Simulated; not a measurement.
# From PBEsol to G0W0: Ti2CO2/Ti2CO2 (MXene bilayer), part 3 of 3

Wanted: the fundamental gap of Ti2CO2/Ti2CO2 (MXene bilayer) with a many-body correction, and what it costs.

PBEsol, then G0W0 on it, plane waves, PAW. Known limits of the many-body steps: not at the basis limit; coarse mesh for a sheet.

So far. Step 3 (The PBEsol band structure): The gap is indirect, with the least direct gap 0.42 eV higher. Step 4 (G0W0 on the 6×6×1 mesh): The gap on the mesh goes from 0.20 eV to 0.98 eV, a correction of +0.79 eV, though a band edge has moved to another state. The program marks an edge row as in doubt.

## (5) What spin-orbit coupling does to the gap

Spin-orbit coupling can split or shift the edges; a non-collinear run measures by how much.

This step: DFT, PBEsol with spin-orbit coupling, plane waves, PAW; PAW set soft_1.

Contents of input.yaml:

```yaml
crystal:
  lattice:
    - [2.9826688811, 0.0, 0.0]
    - [-1.4913344405, 2.5830670221, 0.0]
    - [0.0, 0.0, 46.4]
  atoms:
    - { symbol: C, position: [0.0, 0.0, 0.4225925787] }
    - { symbol: Ti, position: [0.3333333333, 0.6666666667, 0.4504337059] }
    - { symbol: Ti, position: [0.6666666667, 0.3333333333, 0.394745721] }
    - { symbol: O, position: [0.6666666667, 0.3333333333, 0.469926986] }
    - { symbol: O, position: [0.3333333333, 0.6666666667, 0.375140669] }
    - { symbol: C, position: [0.3333333333, 0.6666666667, 0.5774074213] }
    - { symbol: Ti, position: [0.6666666667, 0.3333333333, 0.605254279] }
    - { symbol: Ti, position: [0.0, 0.0, 0.5495662941] }
    - { symbol: O, position: [0.0, 0.0, 0.624859331] }
    - { symbol: O, position: [0.6666666667, 0.3333333333, 0.530073014] }
  periodic: [true, true, false]
kpoints:
  mp_grid: { grid: [9, 9, 1] }
  band_path:
    path: [[0.0, 0.0, 0.0], [0.5, 0.0, 0.0], [0.3333333333, 0.3333333333, 0.0]]
    npoints: 1
hamiltonian:
  xc: pbesol
  pseudopotentials: { kind: paw_fr, paw: { folder: soft_1 }, xc_functional: pbe }
scf:
  occupations: { method: fermi_dirac, width: 0.02 }
  n_extra_bands: 14
magnetization:
  noncollinear: true
  spin_orbit: true
output:
  eigenvalues: true
  forces: true
  stress: true
  write_density: true
  write_potential: true
  elf: true
  volumetric_format: npy
```

Run with:

```sh
> dft run input.yaml --threads 4 --pin off --max-ram 17510MiB --backend cpu --events-out ev --progress --plain --runs-dir out
```

Numbers of over 12 decimals in the logs are rounded to 6 here.

Log:

```text
[...]
non-collinear run that drives no moment, with spin-orbit: no starting moment large enough to seed its density (crystal.atoms[].spin), no starting occupations that ask for one, no magnetisation constraint and no magnetic field, so the semilocal B_xc is pinned to zero
Crystal: 10 atoms, lattice volume = 357.486 Å³
Basis set: ecut = 420 eV, 6815 PW (Γ), exchange–correlation on 40×40×640 points (8 copies of the dense FFT grid, shifted against one another)
Bands: 94, of which v1, the nominal top of the filled ones, is band 80 counted from 1 (79 counted from 0)
Symmetry: 12 space group operations + 12 with time reversal
[...]
k-points: 12 of 81
Projection manifold: j_resolved (fully-relativistic pseudo-atomic orbitals)
[...]
SCF iter   1: F=—  HF=-12656.914333 eV  |F-HF|=—  |Δ(HF+E_count)|=         —  Δρ=1.15e-1  dr2=5.62e1  dr2_m=0.00e0 (ungated)  ethr=3.10e-3  |M|=0.00e0 ∫|m|=0.00e0 μB  |m|>n=0.0e0 m-floor=0.0e0 τ_xc=0.0e0  β_m=0.30  ⟨swp⟩=10.1  Hψ=4050  notcnv=0  defer=14
[...]
spin=Noncollinear: Resta preconditioning applied to the charge; magnetization (m_x, m_y, m_z) channels mix plain (no charge-response kernel on spin).
SCF iter   2: F=—  HF=-12644.259299 eV  |F-HF|=—  |Δ(HF+E_count)|=    1.27e1  Δρ=2.48e-2  dr2=3.14e0  dr2_m=0.00e0 (ungated)  ethr=3.10e-3  |M|=0.00e0 ∫|m|=0.00e0 μB  |m|>n=0.0e0 m-floor=0.0e0 τ_xc=0.0e0  β_m=0.32  ⟨swp⟩=5.4  Hψ=1692  notcnv=0  defer=116
[...]
site 7: m = (+0.0000, +0.0000, +0.0000) μB, |m| = 0.0000 μB  (R = 0.80 Å)
  site 8: m = (+0.0000, +0.0000, +0.0000) μB, |m| = 0.0000 μB  (R = 0.80 Å)
  site 9: m = (+0.0000, +0.0000, +0.0000) μB, |m| = 0.0000 μB  (R = 0.80 Å)
Free energy (F): -12643.521977 eV
[...]
Internal energy: -12643.521881 eV  (E = F + TS)
E sigma→0 (E₀):  -12643.521929 eV
Entropy (-TS):   -0.000097 eV (-0.010 meV/atom)
Fermi energy:    -5.710207 eV
[...]
--- Forces (eV/Å), atoms counted from 1 ---
  atom   1  C     -0.00000000    -0.00000000    -0.01346106
  atom   2  Ti    -0.00000000     0.00000000    -0.04676566
  atom   3  Ti     0.00000000    -0.00000000    -0.08631551
  atom   4  O      0.00000000     0.00000000     0.00060162
  atom   5  O      0.00000000    -0.00000000    -0.02927297
  atom   6  C      0.00000000     0.00000000     0.01346106
  atom   7  Ti    -0.00000000     0.00000000     0.08631551
  atom   8  Ti     0.00000000    -0.00000000     0.04676566
  atom   9  O     -0.00000000     0.00000000     0.02927297
  atom  10  O     -0.00000000    -0.00000000    -0.00060162
  max |Σ_I F_I| component: 2.78e-17 eV/Å
--- 2D stress c σ (N/m, compression-positive) ---
        4.776626      -0.000000       0.000000
        0.000000       4.776626       0.000000
        0.000000       0.000000       0.000000
  P = ½ c Tr σ = 4.7766 N/m
--- Band table (eV; the first three rows and the last of 12) ---
  k-point 0: bands = [... 76 lower, -5.8261, -5.8261, -5.8082, -5.8082, -5.1877, -5.1877, -5.1866, -5.1866, ... 10 higher]
  k-point 1: bands = [... 76 lower, -6.5462, -6.5462, -6.5336, -6.5336, -5.0472, -5.0472, -5.0243, -5.0243, ... 10 higher]
  k-point 2: bands = [... 76 lower, -7.1707, -7.1707, -7.0677, -7.0677, -5.2615, -5.2615, -5.2039, -5.2039, ... 10 higher]
  k-point 11: bands = [... 76 lower, -8.7905, -8.7905, -8.5522, -8.5522, -4.6334, -4.6334, -4.6332, -4.6332, ... 10 higher]
[key lines of the parts left out:]
SCF converged after 14 iterations
Magnetization: |M| = 0.0000 μB,  M = (+0.0000, +0.0000, +0.0000) μB
```

Wall time 78 s (4 threads of Arm Neoverse V1, shared host); peak memory 2.5 GiB; 4.9 min of CPU time.

This step gave:

```yaml
gap: 0.2007 eV
valence_top_at: Γ
conduction_bottom_at: M
least_direct_gap: 0.6206 eV
cell_height: 46.4 Å
thickness_between_outer_atoms: 11.59 Å
ionisation_potential_top_face: 5.808 eV
electron_affinity_top_face: 5.607 eV
```

The gap stands −0.01 eV against PBEsol.

With spin-orbit coupling the PBEsol gap goes from 0.209 eV to 0.201 eV, a change of −0.009 eV, read at the same corners and edge points and on the mesh. Added to the G0W0 gap, 0.984 eV, it gives 0.975 eV.

## (6) Summary of results

| Property | Result |
| --- | --- |
| PBEsol gap | 0.21 eV, indirect |
| G0W0 gap on the mesh | 0.98 eV, from k = Γ to k = (0.000, -0.500, 0.000) |
| with the spin-orbit change | 0.97 eV |
| GW settings | 6×6×1 mesh, 331 empty bands, screening to 55 eV, PAW set soft_1 files |
| known limits | not at the basis limit; coarse mesh for a sheet |

G0W0 changes the gap by +0.79 eV, from 0.20 eV to 0.98 eV on the mesh. The two states that bound the G0W0 gap shift by +0.51 and +1.23 eV on the run's own scale; in a sheet such absolute shifts are far from their band limit. G0W0 reorders the edges: its gap runs from Γ to (0.000, -0.500, 0.000), states that lie 0.27 eV apart in PBEsol. Like for like they move by +0.72 eV; the correction varies over the zone, so a rigid shift is only rough here. Z is 0.66 and 0.64 at the edges, low enough that weight is lost to satellites. The GW step took 2.8 min, about 15 times the 11 s of the PBEsol step. Bands and cutoff are finite, so the gap is not at the basis limit. The miss can reach some tenths of an eV and take either sign; the mesh is an error of its own. The mesh in the plane is coarse for a sheet; gap and any exciton binding can still move on denser ones. The program marks a band-edge row as in doubt, so the gap is less sure than its digits.

[Paths, hosts, dates, memory and timing lines, banners, echoed tables and standing remarks are left out of the program output.]

[Logs are printed without paths, hosts, clocks, repeated set-up lines and the standing remarks that a program may print on its own settings, such as how far it seeks lower states.]

[Runs of the session that timed out or met a known fault of the program may be left out.]

[Cells called generated may have been cut or substituted from an entry of the Crystallography Open Database or the Materials Project.]

[Hosts, paths, dates, database ids (printed as entryN), source tags and the programs' standing remarks are cut or masked in the printed files.]
